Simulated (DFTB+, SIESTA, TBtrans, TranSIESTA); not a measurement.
**Green-function transport: 1,7-heptanedithiolate between two Pt chains**

Which level of theory is enough for the transmission of 1,7-heptanedithiolate between two Pt chains? The current runs along the third cell vector; the first and last atoms are layers of the leads.

Method: PBE, numerical atomic orbitals (DZP), PseudoDojo norm-conserving files converted to PSML; other levels are named step by step, in the first sound run; inputs show where later runs differ, in SIESTA 5.4.2, TranSIESTA 5.4.2, TBtrans 5.4.2, DFTB+ 25.1 and DFTB+ 25.1, with a numpy script.

Report form: the programs' logs are mostly left out.

### Step 1. Set-up

The cell holds 35 atoms: 12 Pt, 2 S, 14 H and 7 C. Its edges and angles: a = 10.322 Å, b = 11.770 Å, c = 39.620 Å, α = 90.0°, β = 90.0°, γ = 90.0°. Regions: left electrode layer, 4 atoms (4 Pt); scattering region, 27 atoms (4 Pt, 2 S, 14 H and 7 C); right electrode layer, 4 atoms (4 Pt). Vacuum lies along a and b. The structure's axis is c.

Coordinates:

```cif
data_structure
_symmetry_space_group_name_H-M 'P 1'
_symmetry_Int_Tables_number 1
_cell_length_a 10.3218
_cell_length_b 11.7702
_cell_length_c 39.6205
_cell_angle_alpha 90.000
_cell_angle_beta 90.000
_cell_angle_gamma 90.000
_cell_volume 4813.46
loop_
_atom_site_label
_atom_site_type_symbol
_atom_site_fract_x
_atom_site_fract_y
_atom_site_fract_z
_atom_site_occupancy
Pt1 Pt 0.50000 0.50000 0.03029 1
Pt2 Pt 0.50000 0.50000 0.09086 1
Pt3 Pt 0.50000 0.50000 0.15144 1
Pt4 Pt 0.50000 0.50000 0.21201 1
Pt5 Pt 0.50000 0.50000 0.27259 1
Pt6 Pt 0.50000 0.50000 0.33316 1
S7 S 0.35596 0.41861 0.37222 1
H8 H 0.47952 0.27679 0.40144 1
C9 C 0.39757 0.33105 0.40835 1
H10 H 0.31487 0.27612 0.41408 1
H11 H 0.51380 0.46026 0.43272 1
C12 C 0.43143 0.40492 0.43876 1
H13 H 0.34929 0.45999 0.44520 1
H14 H 0.54799 0.27633 0.46314 1
C15 C 0.46583 0.33157 0.46939 1
H16 H 0.38381 0.27616 0.47562 1
H17 H 0.58210 0.46020 0.49378 1
C18 C 0.50000 0.40486 0.50000 1
H19 H 0.41790 0.46020 0.50622 1
H20 H 0.61619 0.27616 0.52438 1
C21 C 0.53417 0.33157 0.53061 1
H22 H 0.45201 0.27633 0.53686 1
H23 H 0.65071 0.45999 0.55480 1
C24 C 0.56857 0.40492 0.56124 1
H25 H 0.48621 0.46026 0.56728 1
H26 H 0.68513 0.27612 0.58592 1
C27 C 0.60243 0.33105 0.59165 1
H28 H 0.52048 0.27679 0.59856 1
S29 S 0.64404 0.41861 0.62778 1
Pt30 Pt 0.50000 0.50000 0.66684 1
Pt31 Pt 0.50000 0.50000 0.72741 1
Pt32 Pt 0.50000 0.50000 0.78799 1
Pt33 Pt 0.50000 0.50000 0.84856 1
Pt34 Pt 0.50000 0.50000 0.90914 1
Pt35 Pt 0.50000 0.50000 0.96971 1
```

### Step 2. The electrode

First the electrode alone: a periodic run of one principal layer, saved for the self-energies. Its Fermi level is the reference for all that follows.

File ELEC.fdf:

```
SystemLabel ELEC
NumberOfAtoms 4
NumberOfSpecies 4
%block ChemicalSpeciesLabel
  1 78 Pt
  2 16 S
  3 1 H
  4 6 C
%endblock ChemicalSpeciesLabel
LatticeConstant 1.0 Ang
%block LatticeVectors
  10.321802 0.000000 0.000000
  0.000000 11.770167 0.000000
  0.000000 0.000000 9.600000
%endblock LatticeVectors
AtomicCoordinatesFormat Ang
%block AtomicCoordinatesAndAtomicSpecies
  5.160901 5.885083 1.200000 1
  5.160901 5.885083 3.600000 1
  5.160901 5.885083 6.000000 1
  5.160901 5.885083 8.400000 1
%endblock AtomicCoordinatesAndAtomicSpecies
XC.Functional GGA
XC.Authors PBE
PAO.BasisSize DZP
PAO.EnergyShift 0.01 Ry
PAO.SplitNorm 0.15
Mesh.Cutoff 300 Ry
ElectronicTemperature 300 K
Spin non-polarized
MaxSCFIterations 200
SCF.MustConverge true
SCF.DM.Tolerance 0.0001
SCF.H.Tolerance 0.001 eV
SCF.Mixer.Method Pulay
SCF.Mixer.Weight 0.1
SCF.Mixer.History 10
WriteMullikenPop 1
%block kgrid.MonkhorstPack
  1 0 0 0.0
  0 1 0 0.0
  0 0 32 0.0
%endblock kgrid.MonkhorstPack
Diag.ParallelOverK true
TS.HS.Save true
```

Command:

```
$ OMP_NUM_THREADS=1 siesta ELEC.fdf > dzp.lead.out
```

It took 18 s on 1 MPI rank of Intel Xeon 6975P-C (Granite Rapids), shared host; peak memory 0.37 GiB.

This step gave:

| Property | Result |
| --- | --- |
| free energy | -14195.3206 eV |
| Fermi energy | -5.206 eV |
| orbitals | 76 |
| largest coupling past the next principal layer | 0 eV |

SIESTA lists orbital radii in bohr. The longest on the lead's atoms, 6.39 bohr, is 3.38 Å, so two such orbitals overlap up to 6.77 Å; the nearest atoms of layers two apart are 12.00 Å apart. The projectors of the pseudopotentials let the Hamiltonian reach a little farther than the overlap.

A principal layer may touch only the next one. The stored Hamiltonian has no element past the next layer.

### Step 3. The junction at zero bias, case PBE, DZP

This step: PBE, numerical atomic orbitals (DZP), PseudoDojo norm-conserving files converted to PSML; open system by non-equilibrium Green functions (TranSIESTA 5.4.2).

The scattering region is made self-consistent with the leads attached; the density comes from a contour in the complex plane, and the charge is free to flow in or out.

File DEV.fdf:

```
SystemLabel DEV
NumberOfAtoms 35
NumberOfSpecies 4
%block ChemicalSpeciesLabel
  1 78 Pt
  2 16 S
  3 1 H
  4 6 C
%endblock ChemicalSpeciesLabel
LatticeConstant 1.0 Ang
%block LatticeVectors
  10.321802 0.000000 0.000000
  0.000000 11.770167 0.000000
  0.000000 0.000000 39.620465
%endblock LatticeVectors
AtomicCoordinatesFormat Ang
%block AtomicCoordinatesAndAtomicSpecies
  5.160901 5.885083 1.200000 1
  5.160901 5.885083 3.600000 1
  5.160901 5.885083 6.000000 1
  5.160901 5.885083 8.400000 1
  5.160901 5.885083 10.800000 1
  5.160901 5.885083 13.200000 1
  3.674150 4.927136 14.747388 2
  4.949475 3.257817 15.905235 3
  4.103660 3.896503 16.179075 4
  3.250000 3.250011 16.406167 3
  5.303295 5.417340 17.144549 3
  4.453171 4.765986 17.383693 4
  3.605321 5.414203 17.638987 3
  5.656244 3.252459 18.349929 3
  4.808196 3.902627 18.597260 4
  3.961587 3.250421 18.844164 3
  6.008295 5.416577 19.563727 3
  5.160902 4.765326 19.810235 4
  4.313510 5.416579 20.056743 3
  6.360205 3.250411 20.776304 3
  5.513604 3.902626 21.023210 4
  4.665549 3.252467 21.270544 3
  6.716500 5.414188 21.981478 3
  5.868641 4.765984 22.236774 4
  5.018526 5.417349 22.475917 3
  7.071800 3.250000 23.214306 3
  6.218142 3.896499 23.441394 4
  5.372322 3.257818 23.715232 3
  6.647653 4.927130 24.873082 2
  5.160901 5.885083 26.420465 1
  5.160901 5.885083 28.820465 1
  5.160901 5.885083 31.220465 1
  5.160901 5.885083 33.620465 1
  5.160901 5.885083 36.020465 1
  5.160901 5.885083 38.420465 1
%endblock AtomicCoordinatesAndAtomicSpecies
XC.Functional GGA
XC.Authors PBE
PAO.BasisSize DZP
PAO.EnergyShift 0.01 Ry
PAO.SplitNorm 0.15
Mesh.Cutoff 300 Ry
ElectronicTemperature 300 K
Spin non-polarized
MaxSCFIterations 200
SCF.MustConverge true
SCF.DM.Tolerance 0.002
SCF.H.Tolerance 0.03 eV
TS.SCF.DM.Tolerance 0.0001
TS.SCF.H.Tolerance 2.205e-04 Ry
SCF.Mixer.Method Pulay
SCF.Mixer.Weight 0.1
SCF.Mixer.History 10
WriteMullikenPop 1
%block kgrid.MonkhorstPack
  1 0 0 0.0
  0 1 0 0.0
  0 0 4 0.0
%endblock kgrid.MonkhorstPack
%block TS.Elecs
  Left
  Right
%endblock TS.Elecs
%block TS.Elec.Left
  HS ELEC.TSHS
  chemical-potential Left
  semi-inf-direction -A3
  electrode-position 1
  bulk true
  Eta 0.0001 eV
  Out-of-core true
  tbt.Out-of-core false
%endblock TS.Elec.Left
%block TS.Elec.Right
  HS ELEC.TSHS
  chemical-potential Right
  semi-inf-direction +A3
  electrode-position end -1
  bulk true
  Eta 0.0001 eV
  Out-of-core true
  tbt.Out-of-core false
%endblock TS.Elec.Right
%block TS.ChemPots
  Left
  Right
%endblock TS.ChemPots
%block TS.ChemPot.Left
  mu V/2
  contour.eq
    begin
      C-Left
      T-Left
    end
%endblock TS.ChemPot.Left
%block TS.Contour.C-Left
  part circle
  from -120.0 eV + V/2 to -10 kT + V/2
  points 40
  method g-legendre
%endblock TS.Contour.C-Left
%block TS.Contour.T-Left
  part tail
  from prev to inf
  points 10
  method g-fermi
%endblock TS.Contour.T-Left
%block TS.ChemPot.Right
  mu -V/2
  contour.eq
    begin
      C-Right
      T-Right
    end
%endblock TS.ChemPot.Right
%block TS.Contour.C-Right
  part circle
  from -120.0 eV - V/2 to -10 kT - V/2
  points 40
  method g-legendre
%endblock TS.Contour.C-Right
%block TS.Contour.T-Right
  part tail
  from prev to inf
  points 10
  method g-fermi
%endblock TS.Contour.T-Right
TS.Elecs.Neglect.Principal true
TS.Contours.Eq.Pole 2.5 eV
%block TS.Contours.nEq
  neq
%endblock TS.Contours.nEq
%block TS.Contour.nEq.neq
  part line
  from -|V|/2 - 5 kT to |V|/2 + 5 kT
  delta 0.02 eV
  method mid-rule
%endblock TS.Contour.nEq.neq
Diag.ParallelOverK true
SaveElectrostaticPotential true
DM.UseSaveDM true
SolutionMethod transiesta
TS.Voltage 0 eV
TS.SCF.dQ.Converge false
TS.Contours.nEq.Eta 0.005 eV
```

Command:

```
$ OMP_NUM_THREADS=1 siesta DEV.fdf > dzp.scf0.out
```

The job ended after 2 min (1 MPI rank; peak memory 0.99 GiB).

Numbers from this step:

* orbitals: 415
* excess charge of the open region: 0.0148 e

The open region is not held to a fixed charge; it ends 0.015 electron over neutrality, which is small. The largest force on an atom between the electrode layers and over 3 Å from them is 2.0 eV/Å, so this geometry lies well off its minimum at this level.

### Step 4. T(E) at 0 V, case PBE, DZP

This step: PBE, numerical atomic orbitals (DZP), PseudoDojo norm-conserving files converted to PSML; open system by non-equilibrium Green functions (TBtrans 5.4.2).

T(E) comes from the Green function of the saved Hamiltonian with both leads attached, energy by energy.

File TBT.fdf:

```
TS.Voltage 0 eV
%block TBT.k
  1 0 0 0.0
  0 1 0 0.0
  0 0 1 0.0
%endblock TBT.k
%block TBT.Contour.line
  from -2.0125 eV to 2.0125 eV
  delta 0.025 eV
  method mid-rule
%endblock TBT.Contour.line
TBT.T.Bulk true
TBT.DOS.Gf true
TBT.T.Eig 3
TBT.Elecs.Eta 0.0001 eV
TBT.DOS.A true
TBT.Current.Orb true
%include DEV.fdf
```

Command:

```
$ OMP_NUM_THREADS=1 tbtrans TBT.fdf > dzp.tbt0.out
```

It took 6 s on 1 MPI rank; peak memory 0.24 GiB.

Numbers from this step:

| Item | Value |
| --- | --- |
| transmission at the Fermi level | 0.02782 |
| open channels of the lead | 3.998 |
| conductance | 0.02857 G₀ |
| thermopower | 36.73 μV/K |

One spin. Transmission against energy, zero at the Fermi level:

energy (eV), transmission and a bar:
```
   -2.000      0.026 #######
   -1.900      0.025 #######
   -1.800      0.021 ######
   -1.700      0.016 ####
   -1.600      0.012 ###
   -1.500      0.015 ####
   -1.400      0.017 ####
   -1.300      0.018 #####
   -1.200      0.021 ######
   -1.125      0.113 ##############################
   -1.100      0.089 #######################
   -1.000      0.046 ############
   -0.900      0.030 ########
   -0.800      0.022 ######
   -0.700      0.018 #####
   -0.600      0.016 ####
   -0.500      0.015 ####
   -0.400      0.015 ####
   -0.300      0.018 #####
   -0.200      0.045 ############
   -0.150      0.054 ##############
   -0.100      0.046 ############
    0.000      0.028 #######
    0.100      0.017 ####
    0.200      0.010 ###
    0.300      0.006 ##
    0.400      0.001 
    0.500      0.001 
    0.600      0.001 
    0.700      0.001 
    0.800      0.001 
    0.900      0.000 
    1.000      0.000 
    1.100      0.000 
    1.200      0.000 
    1.300      0.000 
    1.400      0.000 
    1.500      0.000 
    1.600      0.000 
    1.700      0.000 
    1.800      0.000 
    1.900      0.000 
    2.000      0.000
```

Mulliken DOS an atom, one spin over height of the atomic layer and energy from the Fermi level.

log10 of the mean of each cell in states/eV. Values, 12 rows by 16 columns:
```
-1.2 -1.1 -1.7 -2.6 -3.9 -4.2 -4.0 -4.1 -4.4 -4.0 -4.1 -3.9 -2.5 -1.8 -1.1 -1.2
-1.1 -1.0 -1.6 -2.5 -3.6 -4.0 -3.9 -3.9 -4.3 -3.9 -3.9 -3.7 -2.4 -1.6 -1.0 -1.1
-1.0 -0.9 -1.4 -2.4 -3.3 -3.7 -3.7 -3.7 -4.1 -3.6 -3.5 -3.4 -2.2 -1.5 -0.9 -1.0
-0.6 -0.7 -1.2 -2.3 -2.9 -3.3 -3.4 -3.4 -3.8 -3.3 -3.1 -3.1 -2.1 -1.3 -0.7 -0.6
-0.2 -0.4 -1.1 -2.3 -2.7 -3.0 -3.3 -3.4 -3.6 -3.2 -2.8 -2.9 -2.1 -1.1 -0.4 -0.2
 0.1 -0.1 -0.8 -2.2 -2.1 -2.6 -2.8 -2.8 -3.1 -2.6 -2.3 -2.6 -1.9 -0.8 -0.1  0.1
 0.3  0.1 -0.5 -2.0 -1.9 -2.4 -2.6 -2.6 -2.9 -2.4 -2.0 -2.3 -1.7 -0.5  0.1  0.3
 0.4  0.2 -0.7 -1.9 -2.1 -2.6 -2.7 -2.7 -3.0 -2.6 -2.3 -2.5 -1.7 -0.7  0.2  0.4
 0.3  0.2 -0.7 -1.8 -2.1 -2.5 -2.6 -2.5 -2.9 -2.5 -2.3 -2.5 -1.5 -0.7  0.2  0.3
 0.3  0.1 -0.7 -1.8 -2.1 -2.5 -2.6 -2.5 -2.8 -2.4 -2.3 -2.5 -1.5 -0.8  0.1  0.3
-0.1 -0.2 -0.8 -2.0 -2.2 -2.6 -2.7 -2.6 -3.0 -2.6 -2.4 -2.6 -1.8 -0.8 -0.2 -0.1
-0.3 -0.1 -0.6 -1.9 -2.1 -2.4 -2.6 -2.5 -2.9 -2.4 -2.2 -2.5 -1.6 -0.6 -0.1 -0.3
```
Columns: height of the atomic layer (Å) from 10.8 to 28.8 (not evenly spaced); rows upwards: energy from the Fermi level (eV) from -2 to 2.

One spin. The open channels of the lead by energy, zero at the Fermi level:

| energy (eV) | open channels of the lead |
| --- | --- |
| -2.000 | 3.00 |
| -1.800 | 3.00 |
| -1.600 | 4.00 |
| -1.400 | 4.00 |
| -1.200 | 4.00 |
| -1.000 | 5.99 |
| -0.800 | 5.99 |
| -0.600 | 5.99 |
| -0.400 | 5.99 |
| -0.200 | 4.00 |
| 0.000 | 4.00 |
| 0.200 | 4.00 |
| 0.400 | 3.00 |
| 0.600 | 3.00 |
| 0.800 | 1.000 |
| 1.000 | 1.000 |
| 1.200 | 1.000 |
| 1.400 | 1.000 |
| 1.600 | 1.000 |
| 1.800 | 1.000 |
| 2.000 | 1.000 |

One spin; device region. The density of states, device by energy, zero at the Fermi level; read off at these points:

energy (eV), density of states, device (states/eV) and a bar:
```
    -2.00        4.2 ######
    -1.90        4.1 #####
    -1.80        3.7 #####
    -1.70        3.3 ####
    -1.60        3.6 #####
    -1.50        3.9 #####
    -1.40        4.2 ######
    -1.30        4.5 ######
    -1.20        5.0 #######
    -1.12       20.6 ##############################
    -1.10       18.2 ###########################
    -1.00       11.9 #################
    -0.90        9.8 ##############
    -0.80        9.2 #############
    -0.70        9.3 #############
    -0.60        9.9 ##############
    -0.50       10.6 ###############
    -0.40       11.3 ################
    -0.30       12.0 #################
    -0.25       12.2 ##################
    -0.20        9.7 ##############
    -0.10        6.8 #########
     0.00        6.0 ########
     0.10        5.7 ########
     0.20        5.4 #######
     0.30        4.6 ######
     0.40        2.8 ####
     0.50        2.7 ###
     0.60        2.5 ###
     0.70        2.3 ###
     0.80        1.4 #
     0.90        1.1 #
     1.00        0.9 #
     1.10        0.8 #
     1.20        0.7 
     1.30        0.6 
     1.40        0.6 
     1.50        0.5 
     1.60        0.5 
     1.70        0.5 
     1.80        0.4 
     1.90        0.4 
     2.00        0.4
```

Eigenchannel transmission, channel 1 against energy, zero at the Fermi level:

energy (eV), eigenchannel transmission, channel 1 and a bar:
```
   -2.000      0.026 #################
   -1.800      0.021 ##############
   -1.600      0.012 ########
   -1.400      0.017 ###########
   -1.200      0.021 ##############
   -1.000      0.046 ##############################
   -0.800      0.022 ###############
   -0.600      0.016 ##########
   -0.400      0.015 ##########
   -0.200      0.045 #############################
    0.000      0.028 ##################
    0.200      0.010 #######
    0.400      0.001 #
    0.600      0.001 
    0.800      0.001 
    1.000      0.000 
    1.200      0.000 
    1.400      0.000 
    1.600      0.000
```

The conductance is 0.0286 G0. At the Fermi level one eigenchannel carries it, with T = 0.028. The thermopower is positive, since T(E) falls through the Fermi level. By hand: With G0 = 2e²/h = 77.48 µS, G = 0.0286 × 77.48 µS = 2.21 µS, a resistance of 452 kΩ. Mott's formula S = −(π²k²T/3e) d ln T/dE has the factor 7.33 µV/K × eV at 300 K; T(−0.05 eV) = 0.03619 and T(+0.05 eV) = 0.02141 give a slope of -5.25 per eV and S ≈ 38.5 µV/K, against 36.7 from the full integral. The shot noise follows from the channels: F = ΣT(1 − T)/ΣT = 0.0270 / 0.0278 = 0.97.

### Step 5. Self-consistent junction, 0 V, case basis SZ

This step: PBE, numerical atomic orbitals (SZ), PseudoDojo norm-conserving files converted to PSML; open system by non-equilibrium Green functions (TranSIESTA 5.4.2).

Changed here: basis SZ. A smaller basis is cheaper as a rule and a larger one more complete; the conductance shows what that is worth. The electrode was run again at this level first.

Edit DEV.fdf of step 3 so:

```diff
@@ -55,3 +55,3 @@
 XC.Authors PBE
-PAO.BasisSize DZP
+PAO.BasisSize SZ
 PAO.EnergyShift 0.01 Ry
```

Command:

```
$ OMP_NUM_THREADS=1 siesta DEV.fdf > szp.scf0.out
```

Elapsed: 89 s, on 1 MPI rank; peak memory 0.84 GiB.

Numbers from this step:

```yaml
orbitals: 170
excess_charge_of_the_open_region: 0.0117 e
```

The open region is not held to a fixed charge; it ends 0.012 electron over neutrality, which is small. The largest force on an atom between the electrode layers and over 3 Å from them is 4.3 eV/Å, so this geometry lies far from its minimum at this level.

### Step 6. T(E) at 0 V, case basis SZ

This step: PBE, numerical atomic orbitals (SZ), PseudoDojo norm-conserving files converted to PSML; open system by non-equilibrium Green functions (TBtrans 5.4.2).

TBT.fdf is that of step 4.

Command:

```
$ OMP_NUM_THREADS=1 tbtrans TBT.fdf > szp.tbt0.out
```

It took 1.6 s on 1 MPI rank; peak memory 0.25 GiB.

One spin. The transmission by energy, zero at the Fermi level:

energy (eV), transmission and a bar:
```
   -2.000     0.0017 ####
   -1.900     0.0018 ####
   -1.800     0.0020 #####
   -1.700     0.0022 #####
   -1.600     0.0024 ######
   -1.500     0.0027 ######
   -1.400     0.0031 #######
   -1.300     0.0055 #############
   -1.200     0.0074 ##################
   -1.175     0.0075 ##################
   -1.100     0.0067 ################
   -1.000     0.0050 ############
   -0.900     0.0039 #########
   -0.800     0.0034 ########
   -0.700     0.0032 ########
   -0.600     0.0031 #######
   -0.500     0.0029 #######
   -0.400     0.0017 ####
   -0.300     0.0092 ######################
   -0.250     0.0126 ##############################
   -0.200     0.0114 ###########################
   -0.100     0.0078 ###################
    0.000     0.0058 ##############
    0.100     0.0046 ###########
    0.200     0.0011 ##
    0.300     0.0004 #
    0.400     0.0002 
    0.500     0.0002 
    0.600     0.0001 
    0.700     0.0002 
    0.800     0.0002 
    0.900     0.0002 
    1.000     0.0001 
    1.100     0.0001 
    1.200     0.0001 
    1.300     0.0001 
    1.400     0.0001 
    1.500     0.0000 
    1.600     0.0000 
    1.700     0.0000 
    1.800     0.0000 
    1.900     0.0000 
    2.000     0.0000
```

The conductance is 0.00590 G0, 0.21 times that of the case PBE, DZP. At the Fermi level one eigenchannel carries it, with T = 0.0058. The thermopower is positive, since T(E) falls through the Fermi level.

### Step 7. The junction as a periodic cell, case GFN1-xTB

This step: GFN1-xTB Hamiltonian of the periodic cell between leads' self-energies (DFTB+ 25.1).

Changed here: GFN1-xTB. A cheaper Hamiltonian on the same geometry shows what the approximation costs. The periodic cell gives self-consistent charges, from which the Hamiltonian is then written out; one principal layer of the lead was run in the same way.

File dftb_in.hsd:

```
Geometry = GenFormat {
  <<< "geo.gen"
}
Hamiltonian = xTB {
  Method = "GFN1-xTB"
  SccTolerance = 1e-06
  MaxSccIterations = 300
  Mixer = Broyden {
    MixingParameter = 0.1
  }
  Filling = Fermi {
    Temperature [K] = 300
  }
  KPointsAndWeights = SupercellFolding {
    1 0 0
    0 1 0
    0 0 2
    0.0 0.0 0.0
  }
}
Options {
  WriteChargesAsText = Yes
}
Analysis {
  MullikenAnalysis = Yes
  PrintForces = Yes
}
ParserOptions {
  ParserVersion = 14
}
```

File geo.gen:

```
35 S
  Pt S H C
   1 1     5.160901     5.885083     1.200000
   2 1     5.160901     5.885083     3.600000
   3 1     5.160901     5.885083     6.000000
   4 1     5.160901     5.885083     8.400000
   5 1     5.160901     5.885083    10.800000
   6 1     5.160901     5.885083    13.200000
   7 2     3.674150     4.927136    14.747388
   8 3     4.949475     3.257817    15.905235
   9 4     4.103660     3.896503    16.179075
  10 3     3.250000     3.250011    16.406167
  11 3     5.303295     5.417340    17.144549
  12 4     4.453171     4.765986    17.383693
  13 3     3.605321     5.414203    17.638987
  14 3     5.656244     3.252459    18.349929
  15 4     4.808196     3.902627    18.597260
  16 3     3.961587     3.250421    18.844164
  17 3     6.008295     5.416577    19.563727
  18 4     5.160902     4.765326    19.810235
  19 3     4.313510     5.416579    20.056743
  20 3     6.360205     3.250411    20.776304
  21 4     5.513604     3.902626    21.023210
  22 3     4.665549     3.252467    21.270544
  23 3     6.716500     5.414188    21.981478
  24 4     5.868641     4.765984    22.236774
  25 3     5.018526     5.417349    22.475917
  26 3     7.071800     3.250000    23.214306
  27 4     6.218142     3.896499    23.441394
  28 3     5.372322     3.257818    23.715232
  29 2     6.647653     4.927130    24.873082
  30 1     5.160901     5.885083    26.420465
  31 1     5.160901     5.885083    28.820465
  32 1     5.160901     5.885083    31.220465
  33 1     5.160901     5.885083    33.620465
  34 1     5.160901     5.885083    36.020465
  35 1     5.160901     5.885083    38.420465
  0.0 0.0 0.0
  10.321802 0.000000 0.000000
  0.000000 11.770167 0.000000
  0.000000 0.000000 39.620465
```

Command:

```
$ OMP_NUM_THREADS=1 dftb+ > dftb.out
```

This step gave:

| Property | Result |
| --- | --- |
| Fermi energy | -11.12 eV |

(Part 1 of 2 ends here.)

[Logs are printed without paths, hosts, clocks, repeated set-up lines and the standing remarks that a program may print on its own settings, such as how far it seeks lower states.]

[Hosts, paths, dates, database ids (printed as entryN), source tags and the programs' standing remarks are cut or masked in the printed files.]
